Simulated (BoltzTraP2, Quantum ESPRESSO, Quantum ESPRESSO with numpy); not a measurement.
# HfO2 (invented, started as CdI2): polar coupling, polarons and model mobilities

Estimate the carrier mobilities of HfO2 (invented, started as CdI2) from masses, dielectric constants, phonons and deformation potentials. The cell was relaxed beforehand at this level; its volume lies 9.5 % over that of the starting entry.

Main program and level: Quantum ESPRESSO 7.5; DFT PBEsol, scalar-relativistic, plane waves, PseudoDojo norm-conserving pseudopotentials.

## (1) The structure

The structure is trigonal, space group P-3m1 (No. 164). Conventional cell: a = 3.207 Å, b = 3.207 Å, c = 5.057 Å, α = 90.00°, β = 90.00°, γ = 120.00°. Nearest to Hf lie 6 O at 2.08 Å. Nearest to O lie 3 Hf at 2.08 Å. Farther neighbours and most contacts between anions are not listed.

## (2) Ground state

The self-consistent density of the unstrained cell, on which its band runs build.

Contents of scf.in:

```
 &control
    calculation='scf',
    prefix='x',
    outdir='./tmp',
    pseudo_dir='./pseudo',
    tprnfor=.true.,
    tstress=.true.,
 /
 &system
    ibrav=0,
    nat=3,
    ntyp=2,
    ecutwfc=84.0,
    occupations='fixed',
    nbnd=14,
 /
 &electrons
    conv_thr=1.0d-12,
    mixing_beta=0.7,
    electron_maxstep=100,
 /
ATOMIC_SPECIES
 Hf    178.4900  Hf.upf
 O      15.9990  O.upf
CELL_PARAMETERS angstrom
     3.206858573    0.000000000    0.000000000
    -1.603429287    2.777220991    0.000000000
     0.000000000    0.000000000    5.057437858
ATOMIC_POSITIONS crystal
 Hf     0.000000000   0.000000000   0.000000000
 O      0.333333333   0.666666667   0.189379221
 O      0.666666667   0.333333333   0.810620779
K_POINTS automatic
 9 9 4 0 0 0
```

Command:

```
> OMP_NUM_THREADS=1 mpirun -n 4 pw.x -nk 4 -in scf.in > scf.out
```

Output:

```text
Program PWSCF v.7.5

     This program is part of the open-source Quantum ESPRESSO suite
     for quantum simulation of materials; please cite
         "P. Giannozzi et al., J. Phys.:Condens. Matter 21 395502 (2009);
         "P. Giannozzi et al., J. Phys.:Condens. Matter 29 465901 (2017);
         "P. Giannozzi et al., J. Chem. Phys. 152 154105 (2020);
     in publications or presentations arising from this work. More details at

     Message from routine setup:
[...]
Total force =     0.000026     Total SCF correction =     0.000001

     Computing stress (Cartesian axis) and pressure

          total   stress  (Ry/bohr**3)                   (kbar)     P=        2.58
[...]
0.00000000   0.00002483  -0.00000000            0.00        3.65       -0.00
   0.00000000   0.00000000   0.00000290            0.00        0.00        0.43

     Writing all to output data dir ./tmp/x.save/ :
     XML data file, charge density, pseudopotentials, collected wavefunctions

   JOB DONE.
[key lines of the parts left out:]
!    total energy              =    -179.11572245 Ry
convergence has been achieved in  14 iterations
```

Wall time 13 s (4 MPI ranks of Arm Neoverse V2, shared host); peak memory 0.08 GiB.

A gap read on the k-mesh alone can miss the band edges.

This step gave:

- free energy: -2436.9936 eV
- energy per atom: -812.3312 eV
- volume per atom: 15.01 Å³
- pressure: 0.2577 GPa
- gap on the ground-state mesh: 4.885 eV

At this level the gap is 4.88 eV on the k-mesh of the self-consistent run, which can miss the band edges.

## (3) Curvature at the band edges

The curvature is taken from levels at small steps around each extremum, in 13 directions and at two step lengths.

Contents of bands.in:

```
 &control
  verbosity = 'high'
    calculation='bands',
    prefix='x',
    outdir='./tmp',
    pseudo_dir='./pseudo',
 /
 &system
  nbnd = 21
    ibrav=0,
    nat=3,
    ntyp=2,
    ecutwfc=84.0,
    occupations='fixed',
 /
 &electrons
  diago_full_acc = .true.
  diago_thr_init = 1.0d-9
    conv_thr=1.0d-12,
    mixing_beta=0.7,
    electron_maxstep=100,
 /
ATOMIC_SPECIES
 Hf    178.4900  Hf.upf
 O      15.9990  O.upf
CELL_PARAMETERS angstrom
     3.206858573    0.000000000    0.000000000
    -1.603429287    2.777220991    0.000000000
     0.000000000    0.000000000    5.057437858
ATOMIC_POSITIONS crystal
 Hf     0.000000000   0.000000000   0.000000000
 O      0.333333333   0.666666667   0.189379221
 O      0.666666667   0.333333333   0.810620779
K_POINTS crystal
 159
   0.000000000 -0.500000000  0.000000000 1
   0.020415496 -0.510207748  0.000000000 1
   0.000000000 -0.482319662  0.000000000 1
   0.000000000 -0.500000000  0.032196649 1
   0.014435935 -0.494716081  0.000000000 1
   0.014435935 -0.519719855  0.000000000 1
   0.014435935 -0.507217968  0.022766469 1
   0.014435935 -0.507217968 -0.022766469 1
      [... 151 more points cut here ...]
```

Command:

```
> OMP_NUM_THREADS=1 mpirun -n 4 pw.x -nk 4 -in bands.in > bands.out
```

Output:

```text
[banner, memory and clock lines left out]
Program PWSCF v.7.5

     Atomic positions and unit cell read from directory:
     ./tmp/x.save/

     Message from routine setup:
     using ibrav=0 with symmetry is DISCOURAGED, use correct ibrav instead

     G-vector sticks info

     bravais-lattice index     =            0
     lattice parameter (alat)  =       6.0601  a.u.
     unit-cell volume          =     303.9607 (a.u.)^3
     number of atoms/cell      =            3
     number of atomic types    =            2
     number of electrons       =        24.00
[...]
16.4920  17.2689  18.9410  20.6885  21.4607

          k = 0.0000-0.5569 0.0000 (  3940 PWs)   bands (ev):

[...]
16.5871  17.2358  18.9447  20.6757  21.4524

          k = 0.0000-0.5774 0.0204 (  3952 PWs)   bands (ev):

[...]
16.5241  17.2384  18.8880  20.7021  21.4260

     [... levels at further points cut ...]
          k = 0.1683 0.2270-0.0236 (  3951 PWs)   bands (ev):

   -54.0041 -22.9015 -22.8345 -22.5597 -10.3896  -9.6565   2.5309   2.7211
     2.8868   4.1173   4.8134   5.9047  11.3182  11.7085  12.5515  14.1732
    15.7565  17.0412  19.2849  20.1408  22.2024

     XML data file, pseudopotentials, collected wavefunctions
```

Wall time 23 s (4 MPI ranks); peak memory 0.09 GiB; 91 s of CPU time.

Numbers from this step:

- gap: 4.817 eV
- least direct gap at the extrema: 5.479 eV

Principal masses from central differences at 0.008 and 0.03 1/Å; none where several bands meet, where no mass tensor could be fitted or where the gap at the point is too small for a parabola; 0.04 and 0.08 1/Å away from Γ, where the plane-wave count jumps with k. Band extrema:

| band | point | k1 | k2 | k3 | valleys in the zone | degeneracy | E - E_VBM (eV) | direct gap there (eV) | m1 (m_e) | m2 (m_e) | m3 (m_e) | DOS mass of one valley (m_e) | conductivity mass (m_e) | non-parabolicity (1/eV) |
| --- | --- | --- | --- | --- | --- | --- | --- | --- | --- | --- | --- | --- | --- | --- |
| conduction | M | 0 | -0.5 | 0 | 3 | 1 | 4.817 | 5.479 | 1.06 | 1.86 | 5.23 | 2.17 | 1.79 | - |
| conduction | K | 0.3333 | 0.3333 | 0 | 2 | 1 | 4.88 | 5.511 | 1.34 | 1.34 | 1.37 | 1.35 | 1.35 | - |
| valence | Γ-K 0.43 | 0.1447 | 0.1446 | 0 | 6 | 1 | 0 | 5.512 | 1.4 | 2.34 | 5.3 | 2.59 | 2.25 | - |

The refined gap is 4.817 eV, 68 meV under the value on the ground-state mesh, which misses an extremum. Spin–orbit coupling is left out, and with these heavy atoms it can move the edges and change the masses.

## (4) Deformation potentials

Levels of different cells share no zero. Differences between bands need none; single edges are taken against the potential at the nuclei and a deep semicore band.

This step: DFT PBEsol, scalar-relativistic, plane waves, PseudoDojo norm-conserving pseudopotentials (Quantum ESPRESSO with numpy post-processing).

This step gave:

- modulus for uniform scaling (Voigt): 95 GPa
- conduction volume potential: 4.357 eV, from the deepest semicore band
- valence volume potential: 3.877 eV, from the deepest semicore band
- bulk modulus: 4.3 GPa
- volume deformation potential of the gap: 0.479 eV, dE_gap/dlnV

Central differences at +-0.01; hydro per unit volume strain; mean over a degenerate set; potential at the nuclei: smooth potential under a Gaussian of 0.2 Å, mean over atoms; neither reference gives absolute potentials. Deformation, by row:

| strain | band | point | kx (Å⁻¹) | ky (Å⁻¹) | kz (Å⁻¹) | dE/d(strain), from the electrostatic potential at the nuclei (eV) | the same from the deepest semicore band (eV) | lowest branch less the mean (eV) | highest branch less the mean (eV) |
| --- | --- | --- | --- | --- | --- | --- | --- | --- | --- |
| hydro | conduction | M | -0.98 | 0.566 | 0 | 2.081 | 4.357 | - | - |
| hydro | conduction | K | -1.306 | 0 | 0 | -3.129 | -0.854 | - | - |
| hydro | valence | Γ-K 0.43 | -0.567 | 0 | 0 | 1.602 | 3.877 | - | - |
| zz | conduction | M | -0.98 | 0.566 | 0 | 1.037 | 1.061 | - | - |
| zz | conduction | K | -1.306 | 0 | 0 | 1.893 | 1.917 | - | - |
| zz | valence | Γ-K 0.43 | -0.567 | 0 | 0 | -0.403 | -0.379 | - | - |

One per cent more volume, by uniform scaling, moves the gap of 4.82 eV by +5 meV.

## (5) Zone-centre phonons and dielectric response

The response to fields and displacements at Γ gives ε∞, the Born charges and the optical modes.

This step: DFT PBEsol, scalar-relativistic, plane waves, PseudoDojo norm-conserving pseudopotentials (Quantum ESPRESSO 7.5).

Contents of ph.in:

```
phonons
 &inputph
    prefix='x',
    outdir='./tmp',
    fildyn='g.dyn',
    tr2_ph=1.0d-16,
    epsil=.true.,
 /
0.000000000 0.000000000 0.000000000
```

scf.in is that of step 2.

Command:

```
> OMP_NUM_THREADS=1 mpirun -n 4 ph.x -nk 4 -in ph.in > ph.out
```

Output:

```text
[banner, memory and clock lines left out]
Program PHONON v.7.5

     ./tmp/x.save/

     IMPORTANT: XC functional enforced from input :
     Exchange-correlation= PBESOL
                           (   1   4  10   8   0   0   0)
     Any further DFT definition will be discarded
     Please, verify this is what you really want

     G-vector sticks info

     Reading collected, re-writing distributed wavefunctions in ./tmp/

     Number and degeneracy of irreps per q-point
       N         xq(1)         xq(2)         xq(3)   N irreps
[...]
freq (    8) =      15.771876 [THz] =     526.093164 [cm-1]
     freq (    9) =      16.593068 [THz] =     553.485185 [cm-1]
 **************************************************************************

     Mode symmetry, D_3d (-3m)  point group:

     freq (   1-   1) =         -7.5  [cm-1]   --> A_2u L_2'       I
     freq (   2-   3) =         -5.0  [cm-1]   --> E_u  L_3'       I
     freq (   4-   5) =        279.7  [cm-1]   --> E_u  L_3'       I
     freq (   6-   6) =        456.8  [cm-1]   --> A_2u L_2'       I
     freq (   7-   8) =        526.1  [cm-1]   --> E_g  L_3        R
     freq (   9-   9) =        553.5  [cm-1]   --> A_1g L_1        R
```

Run time: 4.7 min. Hardware: 4 MPI ranks; peak memory 0.18 GiB.

ε∞:

```
4.37 0.00 0.00
0.00 4.37 0.00
0.00 0.00 2.36
```

Born charge (rows field, columns displacement), before the sum rule (e), principal values of the symmetric part by kind of site:

| atom | atoms with these values | low | middle | high | mean |
| --- | --- | --- | --- | --- | --- |
| Hf1 | 1 | 2.17 | 6.08 | 6.08 | 4.78 |
| O2 | 2 | -3.04 | -3.04 | -1.09 | -2.39 |

In full for Hf1:

```
6.08 0.00 0.00
0.00 6.08 0.00
0.00 0.00 2.17
```

Normalised displacements of the dynamical-matrix file; no sum rule. Modes at Γ, with each element's share of the kinetic energy (negative means imaginary):

| mode | frequency (cm⁻¹) | symmetry | Hf % | O % |
| --- | --- | --- | --- | --- |
| 1 | -7.5 | A_2u L_2' I | 85 | 15 |
| 2 | -5.0 | E_u L_3' I | 85 | 15 |
| 3 | -5.0 | E_u L_3' I | 85 | 15 |
| 4 | 279.7 | E_u L_3' I | 15 | 85 |
| 5 | 279.7 | E_u L_3' I | 15 | 85 |
| 6 | 456.8 | A_2u L_2' I | 15 | 85 |
| 7 | 526.1 | E_g L_3 R | 0 | 100 |
| 8 | 526.1 | E_g L_3 R | 0 | 100 |
| 9 | 553.5 | A_1g L_1 R | 0 | 100 |

Displacements in mode 5 (279.7 cm⁻¹), the largest set to 1:
```
Hf1 -0.18 -0.08  0.00
O2   1.00  0.45  0.00
O3   1.00  0.45  0.00
```

Displacements in mode 8 (526.1 cm⁻¹), the largest set to 1:
```
Hf1  0.00  0.00  0.00
O2   1.00  0.45  0.00
O3  -1.00 -0.45  0.00
```

The principal values of the ε∞ are 2.36, 4.37 and 4.37. Mean Born charge (rows field, columns displacement), before the sum rule: Hf1 4.78, O2 -2.39 e.

## (6) dynmat.x

The dynamical matrix is diagonalised with the sum rule, and the modes' dipoles give the ionic part of the static constant.

Contents of dynmat.in:

```
 &input
    fildyn='g.dyn',
    asr='simple',
    fileig='dynmat.eig',
    lperm=.true.,
 /
```

Command:

```
> dynmat.x -in dynmat.in > dynmat.out
```

Output:

```text
[banner, memory and clock lines left out]
Program DYNMAT v.7.5

     Reading Dynamical Matrix from file g.dyn
     ...Force constants read
     ...epsilon and Z* read
     A direction for q was not specified:TO-LO splitting will be absent

     Polarizability (A^3 units)
     multiply by 0.525993 for Clausius-Mossotti correction
        12.092864    0.000000   -0.000000
         0.000000   12.092864   -0.000000
        -0.000000   -0.000000    4.885157

     IR activities are in (D/A)^2/amu units

# mode   [cm-1]    [THz]      IR
    1     -0.00   -0.0000    0.0000
[...]
... with zone-center polar mode contributions
[...]
0.000000   23.353642   -0.000000
         0.000000   -0.000000    3.272114

0    -0.000000   0.000000   )
 ( -0.707094   0.000000    -0.004288   0.000000     0.000000   0.000000   )
 (  0.707094   0.000000     0.004288   0.000000     0.000000   0.000000   )
     freq (    9) =      16.601661 [THz] =     553.771817 [cm-1]
 (  0.000000   0.000000    -0.000000   0.000000     0.000000   0.000000   )
 (  0.000000   0.000000    -0.000000   0.000000    -0.707107   0.000000   )
 ( -0.000000   0.000000     0.000000   0.000000     0.707107   0.000000   )
 **************************************************************************
```

Wall time 0.47 s (1 thread); peak memory 0.18 GiB.

Unit eigenvectors of the mass-weighted matrix after the sum rule; no LO-TO term. Modes at Γ, with each element's share of the kinetic energy:

| mode | frequency (cm⁻¹) | symmetry | Hf % | O % |
| --- | --- | --- | --- | --- |
| 1 | 0.0 | A_2u L_2' I | 85 | 15 |
| 2 | 0.0 | E_u L_3' I | 85 | 15 |
| 3 | 0.0 | E_u L_3' I | 85 | 15 |
| 4 | 279.9 | E_u L_3' I | 15 | 85 |
| 5 | 279.9 | E_u L_3' I | 15 | 85 |
| 6 | 457.0 | A_2u L_2' I | 15 | 85 |
| 7 | 526.2 | E_g L_3 R | 0 | 100 |
| 8 | 526.2 | E_g L_3 R | 0 | 100 |
| 9 | 553.8 | A_1g L_1 R | 0 | 100 |

Each mode apart, no LO-TO term. Lines of the infrared spectrum (strongest = 100):

| position (cm⁻¹) | lines merged | label | IR intensity, relative |
| --- | --- | --- | --- |
| 280 | 2 | E_u L_3' I | 100 |
| 457 | 1 | A_2u L_2' I | 6.4 |
| 526 | 2 | E_g L_3 R | 0.0 |
| 554 | 1 | A_1g L_1 R | 0.0 |

ε₀ (ions relaxed, fixed cell):

```
23.35  0.00  0.00
 0.00 23.35  0.00
 0.00  0.00  3.27
```

The highest mode in this list at Γ, 553.8 cm⁻¹, is mostly motion of O (100 % of the kinetic energy). The infrared spectrum is led by the line at 280 cm⁻¹ (E_u L_3' I), followed by 457 (A_2u L_2' I).

## (7) Zone-centre modes with the field of longitudinal waves

Contents of dynmat.in:

```
 &input
    fildyn='g.dyn',
    asr='simple',
    fileig='dynmat.eig',
    q(1)=1.0,
    q(2)=0.0,
    q(3)=0.0,
 /
```

Command:

```
> dynmat.x -in dynmat.in > dynmat.out
```

Output:

```text
[banner, memory and clock lines left out]
Program DYNMAT v.7.5

     Reading Dynamical Matrix from file g.dyn
     ...Force constants read
     ...epsilon and Z* read

     Polarizability (A^3 units)
     multiply by 0.525993 for Clausius-Mossotti correction
        12.092864    0.000000   -0.000000
         0.000000   12.092864   -0.000000
        -0.000000   -0.000000    4.885157

     IR activities are in (D/A)^2/amu units

# mode   [cm-1]    [THz]      IR
    1      0.00    0.0000    0.0000
    2      0.00    0.0000    0.0000
    3      0.00    0.0000    0.0000
[...]
freq (    7) =      15.776596 [THz] =     526.250601 [cm-1]
 ( -0.000000   0.000000    -0.000000   0.000000     0.000000   0.000000   )
 ( -0.692064   0.000000     0.145079   0.000000    -0.000000   0.000000   )
 (  0.692064   0.000000    -0.145079   0.000000    -0.000000   0.000000   )
     freq (    8) =      16.601661 [THz] =     553.771817 [cm-1]
[...]
freq (    9) =      19.390368 [THz] =     646.793054 [cm-1]
[...]
( -0.701493   0.000000    -0.000000   0.000000     0.000000   0.000000   )
 ( -0.701493   0.000000    -0.000000   0.000000    -0.000000   0.000000   )
 **************************************************************************
```

The job ended after 0.47 s (1 thread; peak memory 0.18 GiB).

## (8) Zone-centre modes with the field of longitudinal waves

Contents of dynmat.in:

```
 &input
    fildyn='g.dyn',
    asr='simple',
    fileig='dynmat.eig',
    q(1)=0.0,
    q(2)=0.0,
    q(3)=1.0,
 /
```

Command:

```
> dynmat.x -in dynmat.in > dynmat.out
```

Output:

```text
[banner, memory and clock lines left out]
Program DYNMAT v.7.5

     Reading Dynamical Matrix from file g.dyn
     ...Force constants read
     ...epsilon and Z* read

     Polarizability (A^3 units)
     multiply by 0.525993 for Clausius-Mossotti correction
        12.092864    0.000000   -0.000000
         0.000000   12.092864   -0.000000
        -0.000000   -0.000000    4.885157

     IR activities are in (D/A)^2/amu units

# mode   [cm-1]    [THz]      IR
    1     -0.00   -0.0000    0.0000
    2      0.00    0.0000    0.0000
    3      0.00    0.0000    0.0000
[...]
freq (    7) =      15.776596 [THz] =     526.250601 [cm-1]
 ( -0.000000   0.000000    -0.000000   0.000000    -0.000000   0.000000   )
 ( -0.026101   0.000000    -0.706625   0.000000     0.000000   0.000000   )
 (  0.026101   0.000000     0.706625   0.000000     0.000000   0.000000   )
     freq (    8) =      16.124058 [THz] =     537.840687 [cm-1]
[...]
freq (    9) =      16.601661 [THz] =     553.771817 [cm-1]
[...]
( -0.000000   0.000000    -0.000000   0.000000    -0.707107   0.000000   )
 (  0.000000   0.000000    -0.000000   0.000000     0.707107   0.000000   )
 **************************************************************************
```

Elapsed: 0.46 s, on 1 thread; peak memory 0.18 GiB.

## (9) Polaron and mobility models

The masses and dielectric data now enter closed formulas: Feynman's polaron for polar coupling.

This step: DFT PBEsol, scalar-relativistic, plane waves, PseudoDojo norm-conserving pseudopotentials (Quantum ESPRESSO with numpy post-processing).

Isotropic Froehlich model, one effective LO mode; binding, v, w, mass and radius near 0 K, while the mobility takes v and w at 300 K. Polarons, by row:

| carrier | Froehlich alpha | alpha hw (meV) | Feynman binding energy (meV) | v | w | model mass v²/w² (band masses) | radius (Å) | Hellwarth mobility at 300 K (cm²/Vs) |
| --- | --- | --- | --- | --- | --- | --- | --- | --- |
| electron | 4.21 | 309 | 333 | 3.71 | 2.26 | 2.68 | 5.55 | 2.5 |
| hole | 4.6 | 338 | 366 | 3.85 | 2.18 | 3.13 | 4.79 | 1.62 |

Polar modes alone. The electron mobility, Hellwarth polaron by temperature:

| temperature (K) | electron mobility, Hellwarth polaron (cm²/Vs) |
| --- | --- |
| 100 | 303 |
| 150 | 25.5 |
| 200 | 7.79 |
| 300 | 2.5 |
| 400 | 1.47 |
| 500 | 1.1 |
| 700 | 0.825 |

Polar modes alone. Table of hole mobility, Hellwarth polaron by temperature:

| temperature (K) | hole mobility, Hellwarth polaron (cm²/Vs) |
| --- | --- |
| 100 | 198 |
| 150 | 16.8 |
| 200 | 5.12 |
| 300 | 1.62 |
| 400 | 0.953 |
| 500 | 0.714 |
| 700 | 0.54 |

Formulas: α = (e²/4πε₀ħ)(1/ε∞ − 1/ε₀)√(m/2ħω) with the density-of-states mass of one valley; Feynman's variational v and w at temperature (Ōsaka), with Hellwarth's mobility on the conductivity mass; acoustic rate ∝ D² kT g(E)/C; Brooks–Herring impurities; elastic rates added at each energy, and the polar term solved with its in-scattering on Rode's ladder of energies E ± ħω; hydrogenic level 13.6 eV · m/ε₀² on the conductivity mass.

The models took:

| Item | Value |
| --- | --- |
| masses from | DFT PBEsol, scalar-relativistic, plane waves, PseudoDojo norm-conserving pseudopotentials  |
| coupling from | DFT PBEsol, scalar-relativistic, plane waves, PseudoDojo norm-conserving pseudopotentials  |
| ε∞ | 3.704  |
| ε static | 16.66  |
| LO energy | 73.44 meV, effective (Hellwarth-Biaggio B) |
| electron DOS mass | 2.17 m_e, one valley and band |
| electron conductivity mass | 1.79 m_e |
| electron valleys or bands | 3  |
| hole DOS mass | 2.59 m_e, one valley and band |
| hole conductivity mass | 2.25 m_e |
| hole valleys or bands | 6  |

## (10) Results

- electron polaron: α = 4.21, binding 333 meV, Hellwarth mobility (polar modes) 2.5 cm²/Vs at 300 K
- hole polaron: α = 4.6, binding 366 meV, Hellwarth mobility (polar modes) 1.62 cm²/Vs at 300 K

Both carriers couple with intermediate strength, and form large polarons of raised mass. No relaxation-time mobility is given for the electron: its polar coupling is too strong for a scattering picture. No relaxation-time mobility is given for the hole: its polar coupling is too strong for a scattering picture. The continuum model cannot tell whether a carrier traps itself on a few atoms, as holes do in many halides and oxides. The masses differ strongly by direction, which one averaged mobility hides. These are closed-form models on parabolic, isotropic bands, good for trends. They leave out intervalley, optical deformation and piezoelectric scattering, so where polar coupling is weak the mobilities can be several times too high, for holes up to ten times. The order of the valleys is fragile: by their volume potentials in PBEsol the K valley drops below the M valley at a volume change of about +1.2 %. Semilocal functionals usually give gaps that are too small, and light masses that are too light along with them. Spin–orbit coupling is left out, which can shift and split bands of the heavier elements. The structure was built on a prototype and is not known to exist; its stability against other structures was not tested.

[Launcher and loader lines and one remark on files are left out of these logs.]

[Logs are printed without paths, hosts, clocks, repeated set-up lines and the standing remarks that a program may print on its own settings, such as how far it seeks lower states.]

[Hosts, paths, dates, database ids (printed as entryN), source tags and the programs' standing remarks are cut or masked in the printed files.]
